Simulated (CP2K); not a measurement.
Consider nitrobenzene at its PBE geometry (Å).

```xyz
14

O     2.9892   -0.8461   -0.1092
N     2.3268    0.1848    0.0883
O     2.8054    1.3048    0.3388
C     0.8508    0.0661    0.0302
C     0.2813   -1.1798   -0.2417
C    -1.1094   -1.2799   -0.2924
C    -1.9043   -0.1486   -0.0736
C    -1.3129    1.0898    0.1985
C     0.0766    1.2055    0.2524
H     0.9261   -2.0398   -0.4066
H    -1.5750   -2.2420   -0.5032
H    -2.9901   -0.2330   -0.1148
H    -1.9347    1.9674    0.3706
H     0.5704    2.1508    0.4629
```

Method: CP2K XAS_TDP, all-electron GAPW, PBEh(45%), aug-cc-pVDZ, TDA, no relativity.

**Question.** Predict the bright core excitations at the C K edge.

Leading lines: C4 282.11 eV, C5 280.93 eV, C6 281.45 eV and C7 280.96 eV. The leading line of an atom is its first one with 35 % of the strongest within 2.5 eV of its lowest line over the strength cut. 

The first six lines of each atom with a strength over 0.0015:

```
                             atom  energy (eV)  states  strength, one atom
         C4 (bonded to 2 C and N)       282.11       1              0.0257
                                        284.16       1              0.0286
                                        286.06       1              0.0359
                                        286.68       1              0.0076
                                        287.88       1              0.0017
                                        287.95       1              0.0037
C5 (bonded to 2 C and H), 2 alike       280.93       1              0.0479
                                        282.96       1              0.0053
                                        285.10       1              0.0087
                                        285.98       1              0.0049
                                        286.71       1              0.0032
                                        287.79       1              0.0033
C6 (bonded to 2 C and H), 2 alike       281.45       1              0.0513
                                        284.65       1              0.0116
                                        284.78       1              0.0017
                                        285.80       1              0.0025
                                        286.42       1              0.0036
                                        287.60       1              0.0066
         C7 (bonded to 2 C and H)       280.96       1              0.0495
                                        284.56       1              0.0075
                                        284.69       1              0.0123
                                        285.99       1              0.0036
                                        286.51       1              0.0029
                                        287.00       1              0.0020
```

Lines are vertical, at one geometry, with no vibrational structure. Without a correction of the core level, line positions, and the gaps between valence and Rydberg lines, follow the share of exact exchange. At this level such K lines come out 3 to 6 eV under measured ones. These values hold no scalar relativity, about 0.1 eV for C 1s. Rydberg lines, and the discretised continuum above threshold, depend on the basis and the box.

Wall times in the study that this comes from, which may hold more runs than are used here (CP2K, C6H5NO2, 14 atoms), all on 4 threads of Intel Xeon 6975P-C (Granite Rapids), shared host:

| run | level | basis | runs | wall time |
| --- | --- | --- | --- | --- |
| relaxation | PBE | TZV2P-MOLOPT | 1 | 4.3 min |
| core-level spectrum | PBEh(45%), all-electron | aug-cc-pVDZ | 2 | 54 s to 2.1 min each |
| core-level spectrum | BHandHLYP, all-electron | aug-cc-pVDZ | 1 | 2.2 min |
| core-level spectrum | PBEh(45%), all-electron | aug-pc-1 | 1 | 2.2 min |

[Banner, clock and machine lines of the logs are left out without a mark of their own.]

[Logs are printed without paths, hosts, clocks, repeated set-up lines and the standing remarks that a program may print on its own settings, such as how far it seeks lower states.]

[Hosts, paths, dates, database ids (printed as entryN), source tags and the programs' standing remarks are cut or masked in the printed files.]
